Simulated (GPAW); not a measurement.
# Magnetic state of 1 ML Fe on Rh(001), 3 substrate layers from several starts

A self-consistent run ends on one state, which hangs on the start. Several orders of 1 ML Fe on Rh(001), 3 substrate layers are started in GPAW and their energies compared.

Method: PBE; plane waves with GPAW's PAW setups, scalar-relativistic, in GPAW 26.7.0.

This is a report of a sequence of runs, with most program output left out.

## (1) The structure

The cell holds 4 atoms: 3 Rh and 1 Fe. Cell: a = 2.684 Å, b = 2.684 Å, c = 19.576 Å, α = 90.0°, β = 90.0°, γ = 90.0°. pseudomorphic film on the substrate's lattice, hard-sphere layer spacings, unrelaxed, 14 A of vacuum. Vacuum lies along c.

## (2) Run 1 (ferro +)

The parallel start comes first: it fits the smallest cell, keeps the most symmetry and shows whether parallel moments form.

order1.py reads:

```python
import json
import numpy as np
from ase import Atoms
from ase.parallel import paropen, parprint
from gpaw import GPAW

atoms = Atoms(['Rh', 'Rh', 'Rh', 'Fe'],
    cell=[[2.683965, 0.0, 0.0],
         [0.0, 2.683965, 0.0],
         [0.0, 0.0, 19.575722]],
    scaled_positions=[[0.0, 0.0, 0.357586],
         [0.5, 0.5, 0.454535],
         [0.0, 0.0, 0.551484],
         [0.5, 0.5, 0.642414]],
    pbc=True,
    magmoms=[0.0, 0.0, 0.0, 2.8])
atoms.calc = GPAW(mode={'name': 'pw', 'ecut': 500},
    xc='PBE',
    kpts={'size': (12, 12, 1), 'gamma': True},
    occupations={'name': 'fermi-dirac', 'width': 0.05},
    convergence={'density': 1e-05, 'energy': 1e-05},
    maxiter=250,
    symmetry={'tolerance': 1e-4},
    txt='order1.txt')
e = atoms.get_potential_energy(force_consistent=True)
res = {'free_energy': e, 'energy_sigma0': atoms.get_potential_energy(), 'fermi_energy': atoms.calc.get_fermi_level()}
res['moments'] = atoms.get_magnetic_moments().tolist()
res['total'] = atoms.get_magnetic_moment()
parprint('site moments (muB):', np.round(res['moments'], 3))
parprint(f"total moment: {res['total']:.3f} muB")
parprint(f'free energy: {e:.6f} eV')
atoms.calc.write('order1.gpw')
with paropen('results.json', 'w') as f:
    json.dump(res, f)
```

Run with:

```bash
$ OMP_NUM_THREADS=1 mpirun -n 4 gpaw python order1.py > order1.log
```

It took 78 s on 4 MPI ranks of Arm Neoverse V1, shared host; peak memory 0.96 GiB; 5.2 min of CPU time.

Spin moment in the augmentation sphere by atom:

| atom | spin moment in the augmentation sphere (μB) |
| --- | --- |
| Rh1 | 0.07 |
| Rh2 | -0.09 |
| Rh3 | 0.19 |
| Fe4 | 2.92 |

Numbers from this step:

```
magnetization : 3.219 μB
final state   : ferromagnetic
```

After 30 cycles the largest moment stands at 2.92 μB.

## (3) Start 2: antiferro q=(0,1/2,0) +-

An opposed order shows whether the pairs that it reverses prefer unlike signs.

This order needs a doubled cell of 8 atoms. Its mesh is chosen so that both cells sample the same points.

order2.py reads:

```python
import json
import numpy as np
from ase import Atoms
from ase.parallel import paropen, parprint
from gpaw import GPAW

atoms = Atoms(['Rh', 'Rh', 'Rh', 'Rh', 'Rh', 'Rh', 'Fe', 'Fe'],
    cell=[[2.683965, 0.0, 0.0],
         [0.0, 5.36793, 0.0],
         [0.0, 0.0, 19.575722]],
    scaled_positions=[[0.0, 0.0, 0.357586],
         [0.0, 0.5, 0.357586],
         [0.5, 0.25, 0.454535],
         [0.5, 0.75, 0.454535],
         [0.0, 0.0, 0.551484],
         [0.0, 0.5, 0.551484],
         [0.5, 0.25, 0.642414],
         [0.5, 0.75, 0.642414]],
    pbc=True,
    magmoms=[0.0, 0.0, 0.0, 0.0, 0.0, 0.0, 2.8, -2.8])
atoms.calc = GPAW(mode={'name': 'pw', 'ecut': 500},
    xc='PBE',
    kpts={'size': (12, 6, 1), 'gamma': True},
    occupations={'name': 'fermi-dirac', 'width': 0.05},
    convergence={'density': 1e-05, 'energy': 1e-05},
    maxiter=250,
    symmetry={'tolerance': 1e-4},
    txt='order2.txt')
e = atoms.get_potential_energy(force_consistent=True)
res = {'free_energy': e, 'energy_sigma0': atoms.get_potential_energy(), 'fermi_energy': atoms.calc.get_fermi_level()}
res['moments'] = atoms.get_magnetic_moments().tolist()
res['total'] = atoms.get_magnetic_moment()
parprint('site moments (muB):', np.round(res['moments'], 3))
parprint(f"total moment: {res['total']:.3f} muB")
parprint(f'free energy: {e:.6f} eV')
atoms.calc.write('order2.gpw')
with paropen('results.json', 'w') as f:
    json.dump(res, f)
```

Run with:

```bash
$ OMP_NUM_THREADS=1 mpirun -n 4 gpaw python order2.py > order2.log
```

Elapsed: 6.4 min, on 4 MPI ranks; peak memory 1.6 GiB.

Spin moment in the augmentation sphere by atom:

```csv
atom,spin moment in the augmentation sphere (μB)
Rh1,0.00
Rh2,0.00
Rh3,0.17
Rh4,-0.17
Rh5,0.00
Rh6,0.00
Fe7,2.83
Fe8,-2.83
```

Read from the output:

```
magnetization : 0 μB
final state   : antiferromagnetic
```

It lies 8.48 meV a seeded atom over the first start, and its largest moment is 2.83 μB against 2.92 μB.

## (4) Order 3, typed as antiferro q=(1/2,1/2,0) +-

Reversing part of the moments tests the sign of the couplings between them.

The cell is doubled to 8 atoms to hold this order. Its mesh is chosen so that both cells sample the same points.

order3.py reads:

```python
import json
import numpy as np
from ase import Atoms
from ase.parallel import paropen, parprint
from gpaw import GPAW

atoms = Atoms(['Rh', 'Rh', 'Rh', 'Rh', 'Rh', 'Rh', 'Fe', 'Fe'],
    cell=[[5.36793, 0.0, 0.0],
         [2.683965, 2.683965, 0.0],
         [0.0, 0.0, 19.575722]],
    scaled_positions=[[0.0, 0.0, 0.357586],
         [0.5, 0.0, 0.357586],
         [0.0, 0.5, 0.454535],
         [0.5, 0.5, 0.454535],
         [0.0, 0.0, 0.551484],
         [0.5, 0.0, 0.551484],
         [0.0, 0.5, 0.642414],
         [0.5, 0.5, 0.642414]],
    pbc=True,
    magmoms=[0.0, 0.0, 0.0, 0.0, 0.0, 0.0, 2.8, -2.8])
atoms.calc = GPAW(mode={'name': 'pw', 'ecut': 500},
    xc='PBE',
    kpts={'size': (6, 12, 1), 'gamma': True},
    occupations={'name': 'fermi-dirac', 'width': 0.05},
    convergence={'density': 1e-05, 'energy': 1e-05},
    maxiter=250,
    symmetry={'tolerance': 1e-4},
    txt='order3.txt')
e = atoms.get_potential_energy(force_consistent=True)
res = {'free_energy': e, 'energy_sigma0': atoms.get_potential_energy(), 'fermi_energy': atoms.calc.get_fermi_level()}
res['moments'] = atoms.get_magnetic_moments().tolist()
res['total'] = atoms.get_magnetic_moment()
parprint('site moments (muB):', np.round(res['moments'], 3))
parprint(f"total moment: {res['total']:.3f} muB")
parprint(f'free energy: {e:.6f} eV')
atoms.calc.write('order3.gpw')
with paropen('results.json', 'w') as f:
    json.dump(res, f)
```

Run with:

```bash
$ OMP_NUM_THREADS=1 mpirun -n 4 gpaw python order3.py > order3.log
```

Run time: 9.2 min. Hardware: 4 MPI ranks; peak memory 2 GiB; 37 min of CPU time.

Spin moment in the augmentation sphere by atom:

```csv
atom,spin moment in the augmentation sphere (μB)
Rh1,0.00
Rh2,0.00
Rh3,-0.17
Rh4,0.17
Rh5,0.00
Rh6,0.00
Fe7,2.88
Fe8,-2.88
```

Read from the output:

- magnetization: 0 μB
- final state: antiferromagnetic

It lies 7.46 meV a seeded atom over the first start, and its largest moment is 2.88 μB against 2.92 μB.

## (5) Run 4 (no spin polarisation)

A run without seeds gives the energy of the state without moments.

nospin.py reads:

```python
import json
import numpy as np
from ase import Atoms
from ase.parallel import paropen, parprint
from gpaw import GPAW

atoms = Atoms(['Rh', 'Rh', 'Rh', 'Fe'],
    cell=[[2.683965, 0.0, 0.0],
         [0.0, 2.683965, 0.0],
         [0.0, 0.0, 19.575722]],
    scaled_positions=[[0.0, 0.0, 0.357586],
         [0.5, 0.5, 0.454535],
         [0.0, 0.0, 0.551484],
         [0.5, 0.5, 0.642414]],
    pbc=True)
atoms.calc = GPAW(mode={'name': 'pw', 'ecut': 500},
    xc='PBE',
    kpts={'size': (12, 12, 1), 'gamma': True},
    occupations={'name': 'fermi-dirac', 'width': 0.05},
    convergence={'density': 1e-05, 'energy': 1e-05},
    maxiter=250,
    symmetry={'tolerance': 1e-4},
    txt='nospin.txt')
e = atoms.get_potential_energy(force_consistent=True)
res = {'free_energy': e, 'energy_sigma0': atoms.get_potential_energy(), 'fermi_energy': atoms.calc.get_fermi_level()}
parprint(f'free energy: {e:.6f} eV')
atoms.calc.write('nospin.gpw')
with paropen('results.json', 'w') as f:
    json.dump(res, f)
```

Run with:

```bash
$ OMP_NUM_THREADS=1 mpirun -n 4 gpaw python nospin.py > nospin.log
```

Wall time 36 s (4 MPI ranks); peak memory 0.82 GiB; 2.4 min of CPU time.

Numbers from this step:

```yaml
final_state: non-magnetic (no spin polarisation)
```

It lies 793 meV a seeded atom over the first start.

## (6) The states side by side

These are free energies at a smearing of 0.05 eV, so its entropy term is in the differences. They are divided by the number of seeded atoms, so that cells of unlike size compare. Wavevectors q in the names are fractions of the reciprocal vectors of the first run's cell.

Orders:

```
                     start        final state  typed order kept  energy over the lowest (meV a seeded atom)  largest site moment (μB)  net moment (μB a primitive cell)  mesh matched  CPU time (s)
                   ferro +      ferromagnetic               yes                                           0                     2.916                             3.219           yes         313.3
  antiferro q=(0,1/2,0) +-  antiferromagnetic               yes                                       8.479                     2.834                                 0           yes          1547
antiferro q=(1/2,1/2,0) +-  antiferromagnetic               yes                                        7.46                     2.879                                 0           yes          2218
      no spin polarisation       non-magnetic                 -                                       792.6                         0                                 0           yes         144.7
```

## (7) What came out

| Quantity | Value |
| --- | --- |
| lowest state found | ferromagnetic (typed ferro +) |
| largest site moment | 2.92 μB |
| next state | antiferromagnetic, 7.46 meV a seeded atom higher |
| energy gained by spin polarisation | 793 meV a seeded atom |

**Reading.** The lowest state found is ferromagnetic, reached from the start ferro +, with moments up to 2.92 μB. The next state costs 7.5 meV a seeded atom. Only 4 starts are shown; other collinear patterns, canted and longer-period orders are not.

[Logs and program files are shortened in this print: banners, set-up blocks, solver, clock and traceback lines can be left out without a mark of their own.]

[Logs are printed without paths, hosts, clocks, repeated set-up lines and the standing remarks that a program may print on its own settings, such as how far it seeks lower states.]

[Hosts, paths, dates, database ids (printed as entryN), source tags and the programs' standing remarks are cut or masked in the printed files.]

[Where a cell is said to come from a database of computed structures, the database is the Materials Project.]
